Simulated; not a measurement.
# Pulling apart: apex to apex contact, between Cu (111) faces with pyramids, part 2 of 7

When does the contact break, and what does it conduct before?

DFT PBE, plane waves, PAW; relaxation of a junction, electrodes held but for their tips (the session's first sound run).

So far. Step 2 (Relaxing the junction, displacement 0 Å): The largest force component on a free atom ends at 0.018 eV/Å, under the limit of 0.05. The apex atoms end 2.43 Å apart.

## Step 3: Transmission, displacement 0 Å

This step: DFT PBE, plane waves, PAW; transmission of a junction between electrodes.

The cell is now read as a scatterer between two semi-infinite leads, named by two sites one period apart. The scattering states in its self-consistent potential are matched to the leads' states at each energy. A mesh across the current samples the surface zone of the faces.

Contents of input.yaml:

```yaml
crystal:
  lattice:
    - [7.7003928471, 0.0, 0.0]
    - [3.8501964236, 6.6687358247, 0.0]
    - [0.0, 0.0, 20.8787417418]
  atoms:
    - { symbol: Cu, position: [0.722222222, 0.722222222, 0.0] }
    - { symbol: Cu, position: [0.722222222, 0.055555556, 0.0] }
    - { symbol: Cu, position: [0.722222222, 0.388888889, 0.0] }
    - { symbol: Cu, position: [0.055555556, 0.722222222, 0.0] }
    - { symbol: Cu, position: [0.0555555557, 0.0555555557, 0.0] }
    - { symbol: Cu, position: [0.0555555557, 0.3888888887, 0.0] }
    - { symbol: Cu, position: [0.388888889, 0.722222222, 0.0] }
    - { symbol: Cu, position: [0.3888888887, 0.0555555557, 0.0] }
    - { symbol: Cu, position: [0.388888889, 0.388888889, 0.0] }
    - { symbol: Cu, position: [0.8333333333, 0.8333333333, 0.100378725] }
    - { symbol: Cu, position: [0.833333333, 0.166666667, 0.100378725] }
    - { symbol: Cu, position: [0.833333333, 0.5, 0.100378725] }
    - { symbol: Cu, position: [0.166666667, 0.833333333, 0.100378725] }
    - { symbol: Cu, position: [0.1666666667, 0.1666666667, 0.100378725] }
    - { symbol: Cu, position: [0.166666667, 0.5, 0.100378725] }
    - { symbol: Cu, position: [0.5, 0.833333333, 0.100378725] }
    - { symbol: Cu, position: [0.5, 0.166666667, 0.100378725] }
    - { symbol: Cu, position: [0.5, 0.5, 0.100378725] }
    - { symbol: Cu, position: [0.9444444443, 0.9444444443, 0.20075745] }
    - { symbol: Cu, position: [0.944444444, 0.277777778, 0.20075745] }
    - { symbol: Cu, position: [0.9444444443, 0.6111111113, 0.20075745] }
    - { symbol: Cu, position: [0.277777778, 0.944444444, 0.20075745] }
    - { symbol: Cu, position: [0.277777778, 0.277777778, 0.20075745] }
    - { symbol: Cu, position: [0.277777778, 0.611111111, 0.20075745] }
    - { symbol: Cu, position: [0.6111111113, 0.9444444443, 0.20075745] }
    - { symbol: Cu, position: [0.611111111, 0.277777778, 0.20075745] }
    - { symbol: Cu, position: [0.611111111, 0.611111111, 0.20075745] }
    - { symbol: Cu, position: [0.3922710263, 0.3922710263, 0.295752081] }
    - { symbol: Cu, position: [0.7154579474, 0.3922710263, 0.295752081] }
    - { symbol: Cu, position: [0.3922710263, 0.7154579474, 0.295752081] }
    - { symbol: Cu, position: [0.5, 0.5, 0.3916706288] }
    - { symbol: Cu, position: [0.5, 0.5, 0.5079506462] }
    - { symbol: Cu, position: [0.6077289737, 0.6077289737, 0.603869194] }
    - { symbol: Cu, position: [0.2845420526, 0.6077289737, 0.603869194] }
    - { symbol: Cu, position: [0.6077289737, 0.2845420526, 0.603869194] }
    - { symbol: Cu, position: [0.388888889, 0.388888889, 0.698863825] }
    - { symbol: Cu, position: [0.388888889, 0.722222222, 0.698863825] }
    - { symbol: Cu, position: [0.3888888887, 0.0555555557, 0.698863825] }
    - { symbol: Cu, position: [0.722222222, 0.388888889, 0.698863825] }
    - { symbol: Cu, position: [0.722222222, 0.722222222, 0.698863825] }
    - { symbol: Cu, position: [0.722222222, 0.055555556, 0.698863825] }
    - { symbol: Cu, position: [0.0555555557, 0.3888888887, 0.698863825] }
    - { symbol: Cu, position: [0.055555556, 0.722222222, 0.698863825] }
    - { symbol: Cu, position: [0.0555555557, 0.0555555557, 0.698863825] }
    - { symbol: Cu, position: [0.5, 0.5, 0.79924255] }
    - { symbol: Cu, position: [0.5, 0.833333333, 0.79924255] }
    - { symbol: Cu, position: [0.5, 0.166666667, 0.79924255] }
    - { symbol: Cu, position: [0.833333333, 0.5, 0.79924255] }
    - { symbol: Cu, position: [0.8333333333, 0.8333333333, 0.79924255] }
    - { symbol: Cu, position: [0.833333333, 0.166666667, 0.79924255] }
    - { symbol: Cu, position: [0.166666667, 0.5, 0.79924255] }
    - { symbol: Cu, position: [0.166666667, 0.833333333, 0.79924255] }
    - { symbol: Cu, position: [0.1666666667, 0.1666666667, 0.79924255] }
    - { symbol: Cu, position: [0.611111111, 0.611111111, 0.899621275] }
    - { symbol: Cu, position: [0.6111111113, 0.9444444443, 0.899621275] }
    - { symbol: Cu, position: [0.611111111, 0.277777778, 0.899621275] }
    - { symbol: Cu, position: [0.9444444443, 0.6111111113, 0.899621275] }
    - { symbol: Cu, position: [0.9444444443, 0.9444444443, 0.899621275] }
    - { symbol: Cu, position: [0.944444444, 0.277777778, 0.899621275] }
    - { symbol: Cu, position: [0.277777778, 0.611111111, 0.899621275] }
    - { symbol: Cu, position: [0.277777778, 0.944444444, 0.899621275] }
    - { symbol: Cu, position: [0.277777778, 0.277777778, 0.899621275] }
kpoints:
  mp_grid: { grid: [4, 4, 1] }
scf:
  occupations: { method: fermi_dirac, width: 0.1 }
hamiltonian:
  xc: pbe
output:
  transmission:
    leads: [[53, 0]]
    e_range: [-0.42, 0.42]
    de: 0.035
    kmesh: [4, 4]
  write_potential: true
  write_density: true
  volumetric_format: npy
```

The run is started by

```bash
$ dft run input.yaml --threads 16 --pin off --max-ram 61440MiB --backend cuda --events-out ev --progress --plain --runs-dir out --max-vram 78GiB
```

Numbers of over 12 decimals in the logs are rounded to 6 here.

What it wrote:

```text
[...]
Crystal: 62 atoms, lattice volume = 1072.163 Å³
Basis set: ecut = 420 eV, 20955 PW (Γ)
Bands: 707, of which v1, the nominal top of the filled ones, is band 589 counted from 1 (588 counted from 0)
Symmetry: 12 space group operations
[...]
k-points: 4 of 16
[...]
SCF iter   1: F=—  HF=-410747.971953 eV  |F-HF|=—  |Δ(HF+E_count)|=         —  Δρ=2.73e-3  dr2=1.84e-1  ethr=1.77e-3  ⟨swp⟩=6.0  Hψ=10591  notcnv=0  defer=128
[...]
SCF iter   6: F=—  HF=-410747.968391 eV  |F-HF|=—  |Δ(HF+E_count)|=   1.29e-2  Δρ=6.46e-5  dr2=1.14e-4  ethr=1.62e-7  ⟨swp⟩=2.2  Hψ=4614  notcnv=0  defer=303
[...]
SCF iter   9: F=—  HF=-410747.981900 eV  |F-HF|=—  |Δ(HF+E_count)|=   4.60e-7  Δρ=7.60e-6  dr2=6.97e-7  ethr=7.19e-10  ⟨swp⟩=2.0  Hψ=3803  notcnv=0  defer=303
[...]
SCF iter  11: F=-410747.981900 eV  HF=-410747.981900 eV  |F-HF|=6.52e-9  |Δ(HF+E_count)|=   2.03e-8  Δρ=1.71e-6  dr2=3.31e-8  ethr=8.49e-12  ⟨swp⟩=11.2  Hψ=12620  notcnv=0
SCF 1 converged in 11 iterations: F = -410747.981900 eV  dr2 = 3.31e-8
[...]
transmission: 27 of 108 steps passed
transmission: 50 of 108 steps passed
[...]
transmission: 108 of 108 steps passed
[...]
SCF converged after 11 iterations
[...]
--- Transmission ---
  basis      : 451 plane waves across, 27 finite elements along
  points     : 4, standing for a mesh of 4 x 4
  on the GPU : 4 of these points
  filling    : by the input's occupations and mesh, since the crystals that have channels conduct as metals do. If one of these is a semiconductor, that mesh has misplaced its level
  energies   : 25 from -0.420000 to 0.420000 eV about the Fermi level, 0.035000 eV apart; the leads are filled to 0.000000 eV, and channels, transmission and decay are at 0.000000 eV
  crystal 0  : Cu9, at the sites [53, 0], period 2.0958 Å, over 12.57 Å; its Hamiltonian steps by up to 27.3 meV: too much for a lead, lay more layers or, if its atoms are ordered, name the step of that order
    offset         : up to 0.0000 Å between an atom of the period and one for which it stands
    filled         : 20.2 meV over the level at which it is neutral
    channels       : 7.312500e0 a spin
    conductance    : 1.1016e15 S/m² at 300 K; may be off by some 0.1 % by where its bands' edges are placed, 19.2 % from the k-mesh, 0.1 % from the distance to neutral
  junction   : crystal 0 to crystal 0, -0.35 to 18.43 Å
    transmission   : 1.001901e0 a spin
    conductance    : 1.4687e14 S/m² at 300 K (1.3824e14 on every other point, 1.4567e14 on every other energy)
    error estimate : 0.8 % from the energy spacing and 51.7 % from band edges of the leads and from resonances (wavevectors taken as independent; lower de), 11.7 % from the k-mesh, 6.1 % from the steps of its leads' Hamiltonians or their offsets (lay more layers), 0.7 % from the distance to neutral
    resistance     : 5.9034e-3 Ω µm² beyond half of each lead's own
```

Elapsed: 34 s, on 1 × NVIDIA GB200 with 16 threads of Arm Neoverse V2, shared host; peak memory 4.8 GiB.

Numbers from this step:

```
energy at zero smearing                                      : -410747.5951 eV
transmission at the energy nearest the Fermi level, one spin : 1.002
step of the lead's Hamiltonian                               : 27.3 meV
conductance of the junction                                  : 0.9734 G₀
conductance of the bulk lead, a 3×3 cell, mean over the mesh : 7.301 G₀
channels of the bulk lead, one spin, mean over the mesh      : 7.312
```

Transmission, one spin against energy, zero at the Fermi level:

energy (eV), transmission, one spin and a bar from the least value:
```
   -0.420       0.99 #############################
   -0.385       0.99 ############################
   -0.350       0.98 ############################
   -0.315       0.98 ###########################
   -0.245       0.95 #######################
   -0.210       0.93 #####################
   -0.175       0.89 ################
   -0.140       0.81 ######
   -0.105       0.76 
   -0.070       0.91 ###################
   -0.035       1.00 ##############################
    0.000       1.00 ##############################
    0.035       0.97 #########################
    0.070       0.95 #######################
    0.105       0.93 #####################
    0.140       0.92 ###################
    0.175       0.91 ##################
    0.210       0.91 ##################
    0.245       0.91 ##################
    0.315       0.91 ##################
    0.350       0.91 ###################
    0.385       0.92 ###################
    0.420       0.92 ####################
```

Table of open channels of the lead, one spin by energy, zero at the Fermi level:

| energy (eV) | open channels of the lead, one spin |
| --- | --- |
| -0.420 | 6.56 |
| -0.385 | 6.56 |
| -0.350 | 6.56 |
| -0.315 | 7.31 |
| -0.280 | 7.69 |
| -0.245 | 7.69 |
| -0.210 | 7.69 |
| -0.175 | 7.69 |
| -0.140 | 7.69 |
| -0.105 | 7.31 |
| -0.070 | 7.31 |
| -0.035 | 7.31 |
| 0.000 | 7.31 |
| 0.035 | 6.94 |
| 0.070 | 7.31 |
| 0.105 | 7.31 |
| 0.140 | 7.31 |
| 0.175 | 7.31 |
| 0.210 | 7.31 |
| 0.245 | 7.31 |
| 0.280 | 7.31 |
| 0.315 | 7.31 |
| 0.350 | 7.31 |
| 0.385 | 7.31 |
| 0.420 | 7.31 |

Table of planar mean of the electrostatic potential energy, less the Fermi level by z:

z (Å), planar mean of the electrostatic potential energy, less the Fermi level (eV) and a bar from the least value:
```
      0.0      -17.2 
      0.5       -9.4 ###########
      1.0        0.0 ########################
      1.5       -6.7 ###############
      2.0      -16.8 #
      2.5      -11.9 #######
      3.0       -0.7 #######################
      3.5       -4.1 ##################
      4.0      -15.8 ##
      4.5      -14.0 ####
      5.0       -1.5 ######################
      5.5        0.8 #########################
      6.0       -2.4 #####################
      6.5       -1.6 ######################
      7.0        2.5 ############################
      7.5        3.2 #############################
      8.0        2.2 ###########################
      8.5        2.5 ############################
      9.0        3.9 ##############################
      9.5        4.2 ##############################
     10.0        3.3 #############################
     10.5        2.2 ###########################
     11.0        2.6 ############################
     11.5        3.3 #############################
     12.0        0.8 #########################
     12.5       -2.5 #####################
     13.0       -1.2 ######################
     13.5        1.3 ##########################
     14.0       -6.6 ###############
     14.5      -16.9 
     15.0      -11.7 ########
     15.5       -1.1 ######################
     16.0       -4.4 ##################
     16.5      -16.0 ##
     17.0      -13.5 #####
     17.5       -1.8 ######################
     18.0       -2.2 #####################
     18.5      -14.1 ####
     19.0      -15.7 ##
     19.5       -3.7 ###################
     20.0       -1.5 ######################
     20.5      -12.5 #######
```

By hand: the program gives 1.4687 × 10^14 S/m² over the cell's cross-section of 51.35 Å² = 5.135 × 10^-19 m², so one cell conducts 7.542 × 10^-5 S. Divided by G0 = 2e²/h = 7.748 × 10^-5 S this is 0.973 G0, a resistance of 13.3 kΩ.

The conductance is 0.973 G₀. The lead's Hamiltonian steps by 27.3 meV, which the program calls too much for a lead. The largest term of the program's error estimate is 52 %, from band edges of the leads and from resonances.

## Step 4: Relaxation of the scattering region, displacement 0.3 Å

This step: DFT PBE, plane waves, PAW; relaxation of a junction, electrodes held but for their tips.

The electrodes are moved to a displacement of 0.3 Å, starting from the last relaxed geometry, with the added length put in thirds behind each tip atom and into one gap between the tips; the free atoms then relax.

The cell differs from the one that the last finished run ended in (c 20.879 → 21.179 Å).

Contents of input.yaml:

```yaml
crystal:
  lattice:
    - [7.7003928471, 0.0, 0.0]
    - [3.8501964236, 6.6687358247, 0.0]
    - [0.0, 0.0, 21.1787417418]
  atoms:
    - { symbol: Cu, position: [0.722222222, 0.722222222, 0.0] }
    - { symbol: Cu, position: [0.722222222, 0.055555556, 0.0] }
    - { symbol: Cu, position: [0.722222222, 0.388888889, 0.0] }
    - { symbol: Cu, position: [0.055555556, 0.722222222, 0.0] }
    - { symbol: Cu, position: [0.055555556, 0.055555556, 0.0] }
    - { symbol: Cu, position: [0.055555556, 0.388888889, 0.0] }
    - { symbol: Cu, position: [0.388888889, 0.722222222, 0.0] }
    - { symbol: Cu, position: [0.388888889, 0.055555556, 0.0] }
    - { symbol: Cu, position: [0.388888889, 0.388888889, 0.0] }
    - { symbol: Cu, position: [0.833333333, 0.833333333, 0.098956846] }
    - { symbol: Cu, position: [0.833333333, 0.166666667, 0.098956846] }
    - { symbol: Cu, position: [0.833333333, 0.5, 0.098956846] }
    - { symbol: Cu, position: [0.166666667, 0.833333333, 0.098956846] }
    - { symbol: Cu, position: [0.166666667, 0.166666667, 0.098956846] }
    - { symbol: Cu, position: [0.166666667, 0.5, 0.098956846] }
    - { symbol: Cu, position: [0.5, 0.833333333, 0.098956846] }
    - { symbol: Cu, position: [0.5, 0.166666667, 0.098956846] }
    - { symbol: Cu, position: [0.5, 0.5, 0.098956846] }
    - { symbol: Cu, position: [0.944444444, 0.944444444, 0.197913691] }
    - { symbol: Cu, position: [0.944444444, 0.277777778, 0.197913691] }
    - { symbol: Cu, position: [0.944444444, 0.611111111, 0.197913691] }
    - { symbol: Cu, position: [0.277777778, 0.944444444, 0.197913691] }
    - { symbol: Cu, position: [0.277777778, 0.277777778, 0.197913691] }
    - { symbol: Cu, position: [0.277777778, 0.611111111, 0.197913691] }
    - { symbol: Cu, position: [0.611111111, 0.944444444, 0.197913691] }
    - { symbol: Cu, position: [0.611111111, 0.277777778, 0.197913691] }
    - { symbol: Cu, position: [0.611111111, 0.611111111, 0.197913691] }
    - { symbol: Cu, position: [0.392271026, 0.392271026, 0.291562709] }
    - { symbol: Cu, position: [0.715457947, 0.392271026, 0.291562709] }
    - { symbol: Cu, position: [0.392271026, 0.715457947, 0.291562709] }
    - { symbol: Cu, position: [0.5, 0.5, 0.390844272] }
    - { symbol: Cu, position: [0.5, 0.5, 0.510198882] }
    - { symbol: Cu, position: [0.607728974, 0.607728974, 0.609480445] }
    - { symbol: Cu, position: [0.284542053, 0.607728974, 0.609480445] }
    - { symbol: Cu, position: [0.607728974, 0.284542053, 0.609480445] }
    - { symbol: Cu, position: [0.388888889, 0.388888889, 0.703129463] }
    - { symbol: Cu, position: [0.388888889, 0.722222222, 0.703129463] }
    - { symbol: Cu, position: [0.388888889, 0.055555556, 0.703129463] }
    - { symbol: Cu, position: [0.722222222, 0.388888889, 0.703129463] }
    - { symbol: Cu, position: [0.722222222, 0.722222222, 0.703129463] }
    - { symbol: Cu, position: [0.722222222, 0.055555556, 0.703129463] }
    - { symbol: Cu, position: [0.055555556, 0.388888889, 0.703129463] }
    - { symbol: Cu, position: [0.055555556, 0.722222222, 0.703129463] }
    - { symbol: Cu, position: [0.055555556, 0.055555556, 0.703129463] }
    - { symbol: Cu, position: [0.5, 0.5, 0.802086309] }
    - { symbol: Cu, position: [0.5, 0.833333333, 0.802086309] }
    - { symbol: Cu, position: [0.5, 0.166666667, 0.802086309] }
    - { symbol: Cu, position: [0.833333333, 0.5, 0.802086309] }
    - { symbol: Cu, position: [0.833333333, 0.833333333, 0.802086309] }
    - { symbol: Cu, position: [0.833333333, 0.166666667, 0.802086309] }
    - { symbol: Cu, position: [0.166666667, 0.5, 0.802086309] }
    - { symbol: Cu, position: [0.166666667, 0.833333333, 0.802086309] }
    - { symbol: Cu, position: [0.166666667, 0.166666667, 0.802086309] }
    - { symbol: Cu, position: [0.611111111, 0.611111111, 0.901043154] }
    - { symbol: Cu, position: [0.611111111, 0.944444444, 0.901043154] }
    - { symbol: Cu, position: [0.611111111, 0.277777778, 0.901043154] }
    - { symbol: Cu, position: [0.944444444, 0.611111111, 0.901043154] }
    - { symbol: Cu, position: [0.944444444, 0.944444444, 0.901043154] }
    - { symbol: Cu, position: [0.944444444, 0.277777778, 0.901043154] }
    - { symbol: Cu, position: [0.277777778, 0.611111111, 0.901043154] }
    - { symbol: Cu, position: [0.277777778, 0.944444444, 0.901043154] }
    - { symbol: Cu, position: [0.277777778, 0.277777778, 0.901043154] }
kpoints:
  mp_grid: { grid: [2, 2, 1] }
scf:
  occupations: { method: fermi_dirac, width: 0.1 }
hamiltonian:
  xc: pbe
relax:
  constraints:
    - { sites: [0, 1, 2, 3, 4, 5, 6, 7, 8, 9, 10, 11, 12, 13, 14, 15, 16, 17, 18, 19, 20, 21, 22, 23, 24, 25, 26, 35, 36, 37, 38, 39, 40, 41, 42, 43, 44, 45, 46, 47, 48, 49, 50, 51, 52, 53, 54, 55, 56, 57, 58, 59, 60, 61] }
  f_tol: 0.05
  max_steps: 45
```

What it wrote:

```text
[...]
Crystal: 62 atoms, lattice volume = 1087.568 Å³
Basis set: ecut = 420 eV, 21257 PW (Γ), exchange–correlation on 108×108×288 points (8 copies of the dense FFT grid, shifted against one another)
Bands: 707, of which v1, the nominal top of the filled ones, is band 589 counted from 1 (588 counted from 0)
Symmetry: 12 space group operations
[...]
k-points: 2 of 4
[...]
- { symbol: Cu, position: [0.055556, 0.055556, 1.4516128274769202e-10] }
    - { symbol: Cu, position: [0.055556, 0.388889, 1.4516128274769202e-10] }
    - { symbol: Cu, position: [0.388889, 0.722222, 1.4516128274769202e-10] }
    - { symbol: Cu, position: [0.388889, 0.055556, 1.4516128274769202e-10] }
[...]
- { symbol: Cu, position: [0.944444444, 0.277778, 0.901043] }
    - { symbol: Cu, position: [0.277777778, 0.611111111, 0.901043] }
    - { symbol: Cu, position: [0.277778, 0.944444444, 0.901043] }
    - { symbol: Cu, position: [0.277778, 0.277777778, 0.901043] }
[key lines of the parts left out:]
SCF converged after 8 iterations
```

Elapsed: 2.7 s, on 1 × NVIDIA GB200 with 16 threads; peak memory 1.5 GiB.

Step by step:

| step | energy less that of the first step (eV) | largest force component (eV/Å) |
| --- | --- | --- |
| 1 | 0.0000 | 0.2192 |
| 2 | -0.0092 | 0.1487 |
| 3 | -0.0163 | 0.0061 |

Forces are held to the 12 operations that the run works with; a distortion that breaks them can't arise in this run.

The atoms that moved most (Å):

| atom | dx | dy | dz | length |
| --- | --- | --- | --- | --- |
| Cu28 | 0.009 | 0.005 | 0.019 | 0.022 |
| Cu29 | -0.009 | 0.005 | 0.019 | 0.022 |
| Cu30 | 0.000 | -0.010 | 0.019 | 0.022 |
| Cu33 | -0.009 | -0.005 | -0.019 | 0.022 |
| Cu34 | 0.009 | -0.005 | -0.019 | 0.022 |
| Cu35 | 0.000 | 0.010 | -0.019 | 0.022 |
| Cu32 | 0.000 | 0.000 | 0.020 | 0.020 |
| Cu31 | 0.000 | 0.000 | -0.020 | 0.020 |

By hand: the energy changes by +0.1614 eV over 0.30 Å, a mean force of 0.538 eV/Å × 1.602 = 0.86 nN, on the relaxations' thin mesh.

The largest force component on a free atom ends at 0.006 eV/Å, under the limit of 0.05. The apex atoms end 2.57 Å apart.

(Continued in part 3 of 7.)

[Logs are printed without paths, hosts, clocks, repeated set-up lines and the standing remarks that a program may print on its own settings, such as how far it seeks lower states.]

[Hosts, paths, dates, database ids (printed as entryN), source tags and the programs' standing remarks are cut or masked in the printed files.]
